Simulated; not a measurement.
# 1T-HgI2 monolayer in a perpendicular field, part 2 of 3

Aim: how the 1T-HgI2 monolayer screens a field along its normal, and what the field does to its bands. A positive field points along +c.

Plane-wave DFT, PBEsol-D3(BJ), built-in PAW (the session's first sound run).

So far. Step 2 (Relaxing the slab): The lattice constant a goes from 3.708 to 4.188 Å.

## (3) Atoms held, field 0

A sawtooth potential applies the field, turning back in the middle of the vacuum. With the dipole correction the typed value is the field outside the slab. The induced dipole is small, so the SCF threshold is tight.

The cell differs from the one that the last finished run ended in (c 37.371 → 21.487 Å).

File input.yaml:

```yaml
crystal:
  lattice:
    - [4.1878384585, 0.0, 0.0]
    - [-2.0939192293, 3.626774492, 0.0]
    - [0.0, 0.0, 21.4867655785]
  atoms:
    - { symbol: I, position: [0.6666666667, 0.3333333333, 0.4188624838] }
    - { symbol: Hg, position: [0.0, 0.0, 0.5] }
    - { symbol: I, position: [0.3333333333, 0.6666666667, 0.5811375162] }
kpoints:
  mp_grid: { grid: [18, 18, 1] }
  band_path:
    path: [[0, 0, 0], [0.5, 0, 0], [0.33333333, 0.33333333, 0], [0, 0, 0]]
    npoints: 16
hamiltonian:
  xc: pbesol
  dispersion: d3bj
scf:
  occupations: { method: fermi_dirac, width: 0.05 }
  convergence: { dr2_threshold: 1.0e-10 }
efield:
  axis: 3
  dipole_correction: true
  ramp_position: 0.97
  ramp_width: 0.06
  amplitude: 0
output:
  dos: { projected: true, e_range: [-6, 5] }
  bader: true
  write_potential: true
  write_density: true
  volumetric_format: npy
  elf: true
```

On the command line:

```sh
$ dft run input.yaml --threads 4 --pin off --max-ram 6144MiB --backend cpu --events-out ev --progress --plain --runs-dir out
```

Numbers of over 12 decimals in the logs are rounded to 6 here.

What it wrote:

```text
[...]
Crystal: 3 atoms, lattice volume = 326.348 Å³
Basis set: ecut = 420 eV, 6281 PW (Γ)
Bands: 33, of which v1, the nominal top of the filled ones, is band 27 counted from 1 (26 counted from 0)
Symmetry: 6 space group operations
k-points: 37 of 324 (time reversal used)
[...]
SCF iter   1: F=—  HF=-28533.912391 eV  |F-HF|=—  |Δ(HF+E_count)|=         —  Δρ=1.63e-3  dr2=6.61e-3  ethr=1.77e-3  p=0.000 e·Å  D=6.63e-15 V/Å  ΔV_dip=-0.00 eV  dr2_dipole=1.56e-9  V_vac-E_F(+/−)=5.28/5.28 eV  ⟨swp⟩=12.7  Hψ=7232  notcnv=0  defer=17
efield: sawtooth ramp at fractional position 0.9700 (set: `efield.ramp_position`, or a place that a band, a saddle search or an elastic batch's reference lends), width 0.0600; the density the first Hamiltonian is built on has a dipole p = 0.000 e·Å; the dipole correction subtracts the counter field D = 6.63e-15 V/Å, which shifts the + side's vacuum level by -0.00 eV against the − side's; the planar-averaged density in the ramp window peaks in size at 7.9e-6 e/Å³
[...]
SCF iter   2: F=—  HF=-28533.912058 eV  |F-HF|=—  |Δ(HF+E_count)|=   3.32e-4  Δρ=6.80e-4  dr2=1.33e-3  ethr=1.22e-5  p=0.000 e·Å  D=1.03e-5 V/Å  ΔV_dip=-0.00 eV  dr2_dipole=6.72e-9  V_vac-E_F(+/−)=5.28/5.28 eV  ⟨swp⟩=2.4  Hψ=2697  notcnv=0  defer=42
[...]
SCF iter  10: F=-28533.912200 eV  HF=-28533.912200 eV  |F-HF|=7.28e-12  |Δ(HF+E_count)|=  1.49e-10  Δρ=5.21e-8  dr2=8.81e-12  ethr=1.00e-12  p=0.000 e·Å  D=5.07e-8 V/Å  ΔV_dip=-0.00 eV  dr2_dipole=2.01e-13  V_vac-E_F(+/−)=5.25/5.25 eV  ⟨swp⟩=11.9  Hψ=4019  notcnv=0
SCF 1 converged in 10 iterations: F = -28533.912200 eV  dr2 = 8.81e-12
[...]
NSCF: frozen V_eff on 49 k-points
efield: sawtooth ramp at fractional position 0.9700 (kept from the solve that this one continues, or follows in the run), width 0.0600; the density the first Hamiltonian is built on has a dipole p = 0.000 e·Å; the dipole correction subtracts the counter field D = 5.07e-8 V/Å, which shifts the + side's vacuum level by -0.00 eV against the − side's; the planar-averaged density in the ramp window peaks in size at 6.6e-6 e/Å³
[...]
SCF converged after 10 iterations
Free energy (F): -28533.912200 eV
[...]
Internal energy: -28533.912200 eV  (E = F + TS)
E sigma→0 (E₀):  -28533.912200 eV
Entropy (-TS):   -0.000000 eV (-0.000 meV/atom)
Fermi energy:    -1.045601 eV
Dipole field:    D = -0.000000 V/Å  (p = -0.000001 e·Å, saw-weighted, corrected)
Work function:   Φ+ = 5.2509 eV   Φ− = 5.2509 eV
Levels:          The Fermi level and band energies are counted from a zero that moves with the ramp; work functions are not
[...]
--- Band table (eV; the first three rows and the last of 37) ---
  k-point 0: bands = [... 23 lower, -2.3413, -2.3413, -1.7046, -1.7046, 0.2045, 2.4702, 3.8786, 3.8818, ... 2 higher]
  k-point 1: bands = [... 23 lower, -2.4821, -2.3737, -1.8313, -1.7186, 0.3031, 2.6235, 3.8265, 3.9043, ... 2 higher]
  k-point 2: bands = [... 23 lower, -2.8195, -2.4679, -2.1491, -1.7549, 0.4997, 2.9697, 3.6659, 3.9792, ... 2 higher]
  k-point 36: bands = [... 23 lower, -4.3306, -4.2320, -2.4817, -2.4817, 0.1815, 3.9927, 3.9927, 5.5967, ... 2 higher]
--- Bader charges: 3 sites ---
  site symbol  charge [e]  shift [e]
     0      I     -0.2036     0.0000
     1     Hg      0.4072     0.0000
     2      I     -0.2036     0.0000
  estimated error of the sums over rays = 5.1e-4 e
```

Run time: 21 s. Hardware: 4 threads of Arm Neoverse V2, shared host; peak memory 0.81 GiB; 80 s of CPU time.

Numbers from this step:

| Quantity | Value |
| --- | --- |
| dipole along the normal | -7.61e-7 e·Å |
| gap along the path | 1.291 eV |
| smallest direct gap along the path | 1.564 eV |
| ionisation energy, upper face | 5.910 eV |
| electron affinity, upper face | 4.619 eV |
| gap, the smaller of path and mesh | 1.291 eV |

Running mean over a fixed 2.5 Å (it still follows the layers) of the planar mean; the ramp of the sawtooth is left out. The electron's electrostatic potential energy less the Fermi level by z:

```
z (Å)  electron's electrostatic potential energy less the Fermi level (eV)
  3.0                                                                 5.25
  3.5                                                                 5.25
  4.0                                                                 5.25
  4.5                                                                 5.25
  5.0                                                                 5.25
  5.5                                                                 5.24
  6.0                                                                 5.21
  6.5                                                                 5.07
  7.0                                                                 4.46
  7.5                                                                 3.25
  8.0                                                                 2.00
  8.5                                                                0.586
  9.0                                                               -0.911
  9.5                                                                -2.51
 10.0                                                                -3.45
 10.5                                                                -3.78
 11.0                                                                -3.77
 11.5                                                                -3.43
 12.0                                                                -2.48
 12.5                                                               -0.866
 13.0                                                                0.624
 13.5                                                                 2.04
 14.0                                                                 3.28
 14.5                                                                 4.49
 15.0                                                                 5.07
 15.5                                                                 5.21
 16.0                                                                 5.24
 16.5                                                                 5.25
 17.0                                                                 5.25
 17.5                                                                 5.25
 18.0                                                                 5.25
 18.5                                                                 5.25
```

The density of states has structure finer than the step of the table below, so its rows give means over 0.2 eV, whole bins alone (the curve runs from -6 to 2.63 eV). Peaks (eV: height): -5.26: 7.57, -2.66: 7.50, -2.00: 5.74, -1.40: 9.39, -1.15: 11.6, 1.22: 6.91, 1.66: 6.31.

Density of states against energy, zero at the Fermi level of the run, which the smearing sets inside the gap; means over each step:

```
energy (eV)  density of states (states/eV a cell)
       -5.6                                     0
       -5.4                                  1.19
       -5.2                                  5.02
       -5.0                                  2.42
       -4.8                                  1.09
       -4.6                                     0
       -4.4                                     0
       -4.2                                     0
       -4.0                                 0.870
       -3.8                                  1.52
       -3.6                                  2.01
       -3.4                                  1.40
       -3.2                                  1.69
       -3.0                                  2.16
       -2.8                                  3.16
       -2.6                                  4.60
       -2.4                                  3.35
       -2.2                                  2.53
       -2.0                                  3.25
       -1.8                                  1.68
       -1.6                                  3.30
       -1.4                                  6.24
       -1.2                                  6.06
       -1.0                                  3.91
       -0.8                                  2.07
       -0.6                                 0.201
       -0.4                                     0
       -0.2                                     0
        0.0                                     0
        0.2                                     0
        0.4                                     0
        0.6                                 0.234
        0.8                                  1.09
        1.0                                  1.46
        1.2                                  3.03
        1.4                                  1.89
        1.6                                  2.54
        1.8                                0.0605
        2.0                                     0
```

Projected DOS per atom over height of the atomic layer and energy from the Fermi level. Layers: I Hg I from below.

Values in states/eV, 22 rows by 3 columns, each cell a mean:
```
0.00 0.00 0.00
0.00 0.00 0.00
0.36 0.64 0.36
0.60 1.07 0.60
0.30 0.56 0.30
0.01 0.03 0.01
0.00 0.00 0.00
0.00 0.00 0.00
0.58 0.08 0.58
2.23 0.34 2.23
2.22 0.32 2.22
1.13 0.04 1.13
1.37 0.06 1.37
1.95 0.09 1.95
0.94 0.07 0.94
0.81 0.06 0.81
0.68 0.03 0.68
0.01 0.00 0.01
0.05 0.07 0.05
0.76 1.39 0.76
0.44 1.11 0.44
0.00 0.00 0.00
```
Columns: height of the atomic layer (Å) from 9 to 12.5; rows upwards: energy from the Fermi level (eV) from -5.96 to 2.59.

The electronic bands at the labelled points (eV, zero at the Fermi level of the run, which the smearing sets inside the gap):

```
  point  band 24  band 25  band 26  band 27  band 28  band 29  band 30  band 31
      Γ    -1.30    -1.30    -0.66    -0.66     1.25     3.52     4.92     4.93
halfway    -2.23    -1.84    -1.54    -0.83     1.48     4.16     5.24     5.47
      M    -2.67    -2.35    -1.23    -0.93     0.63     4.01     5.14     5.57
halfway    -2.86    -2.72    -1.38    -1.26     1.05     4.70     5.29     5.64
      K    -3.29    -3.19    -1.44    -1.44     1.23     5.04     5.04     6.64
halfway    -2.70    -1.97    -1.37    -1.19     1.58     4.82     4.90     5.55
      Γ    -1.30    -1.30    -0.66    -0.66     1.25     3.52     4.92     4.93
```

Valence density in the ca plane at fractional y = 0.000, with atoms of Hg within 0.2 Å of it. It is the smooth field of the valence electrons, not physical close to the nuclei.

Ten steps, logarithmic in the rise over the least value, from '0' (0 e/Å³) to '9' (14 e/Å³), each cell a mean:
```
00000000000000000000014799842000000000000000
00000000000000000000113577531100000000000000
00000000000000000001112233221110000000000000
00000000000000000011211111111211000000000000
00000000000000000112221100112221100000000000
00000000000000000112221100112222100000000000
00000000000000000112221111112221100000000000
00000000000000000011111222211111000000000000
00000000000000000000112455421100000000000000
00000000000000000000014788741100000000000000
00000000000000000000025899852000000000000000
```
Columns run along c (16.0 Å, from fractional 0.09 to 0.83 of the cell), rows up along a (4.2 Å). Atoms in or near the plane, at fractional coordinates: Hg at (0.50, 0.00).

ELF in the ca plane at fractional y = 0.000, with atoms of Hg within 0.2 Å of it. It is the smooth field of the valence electrons, not physical close to the nuclei.

Ten even steps from '0' (0.00) to '9' (0.75), each cell a mean:
```
00000000000000000000124677642100000000000000
00000000000000000011223566532211100000000000
00000000000000012455532334323555421000000000
00000000000000125789874222247898753100000000
00000000000000247999986311268999974200000000
00000000000000247999997311379999975200000000
00000000000000136899985211258999863100000000
00000000000000013577753223235777632000000000
00000000000000001233322455422333210000000000
00000000000000000001124677642110000000000000
00000000000000000000125688653100000000000000
```
Columns run along c (16.0 Å, from fractional 0.09 to 0.83 of the cell), rows up along a (4.2 Å). Atoms in or near the plane, at fractional coordinates: Hg at (0.50, 0.00).

Electrostatic potential energy in the ca plane at fractional y = 0.000, with atoms of Hg within 0.2 Å of it. With pseudopotentials it is smooth inside the atoms' cores, unlike the true potential.

Ten even steps from '0' (-31 eV) to '9' (4 eV), each cell a mean:
```
99999999999999999999983000038999999999999999
99999999999999999999986200168999999999999999
99999999999999999999998755789999999999999999
99999999999999999998889888898889999999999999
99999999999999999988789999998788999999999999
99999999999999999987788999988778999999999999
99999999999999999988889999998888999999999999
99999999999999999999998877889899999999999999
99999999999999999999987422478999999999999999
99999999999999999999985000048999999999999999
99999999999999999999982000028999999999999999
```
Columns run along c (16.0 Å, from fractional 0.09 to 0.83 of the cell; values clipped at the 3rd and 97th percentile), rows up along a (4.2 Å). Atoms in or near the plane, at fractional coordinates: Hg at (0.50, 0.00).

The gap is 1.29 eV, with the valence edge 5.91 eV and the conduction edge 4.62 eV under the upper vacuum level. Spin-orbit coupling, left out in this run, matters for the bands of elements this heavy.

## (4) Atoms held, field 0.1 V/Å

input.yaml: that of step 3 with these lines changed.

```diff
@@ -25,6 +25,4 @@
   ramp_width: 0.06
-  amplitude: 0
+  amplitude: 0.1
 output:
-  dos: { projected: true, e_range: [-6, 5] }
-  bader: true
   write_potential: true
@@ -32,2 +30 @@
   volumetric_format: npy
-  elf: true
```

What it wrote:

```text
[...]
Crystal: 3 atoms, lattice volume = 326.348 Å³
Basis set: ecut = 420 eV, 6281 PW (Γ)
Bands: 33, of which v1, the nominal top of the filled ones, is band 27 counted from 1 (26 counted from 0)
Symmetry: 6 space group operations
k-points: 37 of 324 (time reversal used)
[...]
k-point 0: bands = [... 23 lower, -2.3421, -2.3421, -1.7048, -1.7048, 0.2037, 2.4694, 3.6007, 4.1159, ... 2 higher]
  k-point 1: bands = [... 23 lower, -2.4829, -2.3744, -1.8315, -1.7188, 0.3023, 2.6225, 3.6065, 4.0587, ... 2 higher]
  k-point 2: bands = [... 23 lower, -2.8201, -2.4686, -2.1493, -1.7551, 0.4990, 2.9677, 3.5799, 3.9512, ... 2 higher]
  k-point 36: bands = [... 23 lower, -4.3292, -4.2324, -2.4884, -2.4759, 0.1810, 3.9856, 3.9973, 5.5913, ... 2 higher]
[key lines of the parts left out:]
SCF converged after 11 iterations
Free energy (F): -28533.914568 eV
Fermi energy:    -1.045969 eV
Dipole field:    D = 0.026255 V/Å  (p = 0.047351 e·Å, saw-weighted, corrected)
```

Elapsed: 19 s, on 4 threads; peak memory 0.8 GiB.

The dipole is 0.0474 e·Å, and the gap 1.291 eV.

## (5) Single point, field -0.1 V/Å

input.yaml: that of step 4 with these lines changed.

```diff
@@ -25,3 +25,3 @@
   ramp_width: 0.06
-  amplitude: 0.1
+  amplitude: -0.1
 output:
```

What it wrote:

```text
[...]
Crystal: 3 atoms, lattice volume = 326.348 Å³
Basis set: ecut = 420 eV, 6281 PW (Γ)
Bands: 33, of which v1, the nominal top of the filled ones, is band 27 counted from 1 (26 counted from 0)
Symmetry: 6 space group operations
k-points: 37 of 324 (time reversal used)
[...]
k-point 0: bands = [... 23 lower, -2.3421, -2.3421, -1.7048, -1.7048, 0.2037, 2.4694, 3.6007, 4.1159, ... 2 higher]
  k-point 1: bands = [... 23 lower, -2.4829, -2.3744, -1.8315, -1.7188, 0.3023, 2.6225, 3.6065, 4.0587, ... 2 higher]
  k-point 2: bands = [... 23 lower, -2.8201, -2.4686, -2.1493, -1.7551, 0.4990, 2.9677, 3.5799, 3.9512, ... 2 higher]
  k-point 36: bands = [... 23 lower, -4.3292, -4.2324, -2.4884, -2.4759, 0.1810, 3.9856, 3.9973, 5.5913, ... 2 higher]
[key lines of the parts left out:]
SCF converged after 11 iterations
Free energy (F): -28533.914568 eV
Fermi energy:    -1.045969 eV
Dipole field:    D = -0.026255 V/Å  (p = -0.047351 e·Å, saw-weighted, corrected)
```

It took 20 s on 4 threads; peak memory 0.8 GiB; 77 s of CPU time.

The dipole is -0.0474 e·Å, and the gap 1.291 eV.

## (6) Single point, field 0.2 V/Å

input.yaml: that of step 5 with these lines changed.

```diff
@@ -25,3 +25,3 @@
   ramp_width: 0.06
-  amplitude: -0.1
+  amplitude: 0.2
 output:
```

What it wrote:

```text
[...]
Crystal: 3 atoms, lattice volume = 326.348 Å³
Basis set: ecut = 420 eV, 6281 PW (Γ)
Bands: 33, of which v1, the nominal top of the filled ones, is band 27 counted from 1 (26 counted from 0)
Symmetry: 6 space group operations
k-points: 37 of 324 (time reversal used)
[...]
k-point 0: bands = [... 23 lower, -2.3445, -2.3445, -1.7053, -1.7053, 0.2012, 2.4666, 3.2765, 4.1605, ... 2 higher]
  k-point 1: bands = [... 23 lower, -2.4852, -2.3768, -1.8321, -1.7195, 0.2998, 2.6192, 3.2972, 4.1009, ... 2 higher]
  k-point 2: bands = [... 23 lower, -2.8217, -2.4709, -2.1499, -1.7558, 0.4967, 2.9598, 3.3517, 3.8869, ... 2 higher]
  k-point 36: bands = [... 23 lower, -4.3291, -4.2338, -2.4958, -2.4708, 0.1795, 3.9761, 3.9995, 5.5740, ... 2 higher]
[key lines of the parts left out:]
SCF converged after 11 iterations
Free energy (F): -28533.921671 eV
Fermi energy:    -1.047071 eV
Dipole field:    D = 0.052518 V/Å  (p = 0.094717 e·Å, saw-weighted, corrected)
```

Wall time 20 s (4 threads); peak memory 0.8 GiB.

The dipole is 0.0947 e·Å, and the gap 1.290 eV.

## (7) Single point, field -0.2 V/Å

input.yaml: that of step 6 with these lines changed.

```diff
@@ -25,3 +25,3 @@
   ramp_width: 0.06
-  amplitude: 0.2
+  amplitude: -0.2
 output:
```

What it wrote:

```text
[...]
Crystal: 3 atoms, lattice volume = 326.348 Å³
Basis set: ecut = 420 eV, 6281 PW (Γ)
Bands: 33, of which v1, the nominal top of the filled ones, is band 27 counted from 1 (26 counted from 0)
Symmetry: 6 space group operations
k-points: 37 of 324 (time reversal used)
[...]
k-point 0: bands = [... 23 lower, -2.3445, -2.3445, -1.7053, -1.7053, 0.2012, 2.4666, 3.2765, 4.1605, ... 2 higher]
  k-point 1: bands = [... 23 lower, -2.4852, -2.3768, -1.8321, -1.7195, 0.2998, 2.6192, 3.2972, 4.1009, ... 2 higher]
  k-point 2: bands = [... 23 lower, -2.8217, -2.4709, -2.1499, -1.7558, 0.4967, 2.9598, 3.3517, 3.8869, ... 2 higher]
  k-point 36: bands = [... 23 lower, -4.3291, -4.2338, -2.4958, -2.4708, 0.1795, 3.9761, 3.9995, 5.5740, ... 2 higher]
[key lines of the parts left out:]
SCF converged after 11 iterations
Free energy (F): -28533.921671 eV
Fermi energy:    -1.047071 eV
Dipole field:    D = -0.052518 V/Å  (p = -0.094717 e·Å, saw-weighted, corrected)
```

Run time: 21 s. Hardware: 4 threads; peak memory 0.79 GiB; 80 s of CPU time.

The dipole is -0.0947 e·Å, and the gap 1.290 eV.

## (8) Single point, field 0.35 V/Å

input.yaml: that of step 7 with these lines changed.

```diff
@@ -25,4 +25,6 @@
   ramp_width: 0.06
-  amplitude: -0.2
+  amplitude: 0.35
 output:
+  dos: { projected: true, e_range: [-6, 5] }
+  bader: true
   write_potential: true
@@ -30 +32,2 @@
   volumetric_format: npy
+  elf: true
```

What it wrote:

```text
[...]
Crystal: 3 atoms, lattice volume = 326.348 Å³
Basis set: ecut = 420 eV, 6281 PW (Γ)
Bands: 33, of which v1, the nominal top of the filled ones, is band 27 counted from 1 (26 counted from 0)
Symmetry: 6 space group operations
k-points: 37 of 324 (time reversal used)
[...]
k-point 2: bands = [... 23 lower, -2.8261, -2.4772, -2.1515, -1.7577, 0.4904, 2.7997, 2.9972, 3.6932, ... 2 higher]
  k-point 36: bands = [... 23 lower, -4.3311, -4.2376, -2.5083, -2.4646, 0.1752, 3.9570, 3.9979, 5.5178, ... 2 higher]
--- Bader charges: 3 sites ---
  site symbol  charge [e]  shift [e]
     0      I     -0.2272     0.0000
     1     Hg      0.4070     0.0000
     2      I     -0.1798     0.0000
  estimated error of the sums over rays = 5.4e-4 e
[key lines of the parts left out:]
SCF converged after 11 iterations
Free energy (F): -28533.941211 eV
Fermi energy:    -1.050125 eV
Dipole field:    D = 0.091945 V/Å  (p = 0.165825 e·Å, saw-weighted, corrected)
```

The job ended after 23 s (4 threads; peak memory 0.81 GiB; 90 s of CPU time).

The dipole is 0.166 e·Å, and the gap 1.287 eV.

(Part 2 of 3 ends here.)

[Logs are printed without paths, hosts, clocks, repeated set-up lines and the standing remarks that a program may print on its own settings, such as how far it seeks lower states.]

[Hosts, paths, dates, database ids (printed as entryN), source tags and the programs' standing remarks are cut or masked in the printed files.]

[Maps of the electrostatic potential energy from the program leave out the sawtooth potential of an applied field or a dipole correction, so their vacuum need not be flat; planar profiles and work functions include it.]
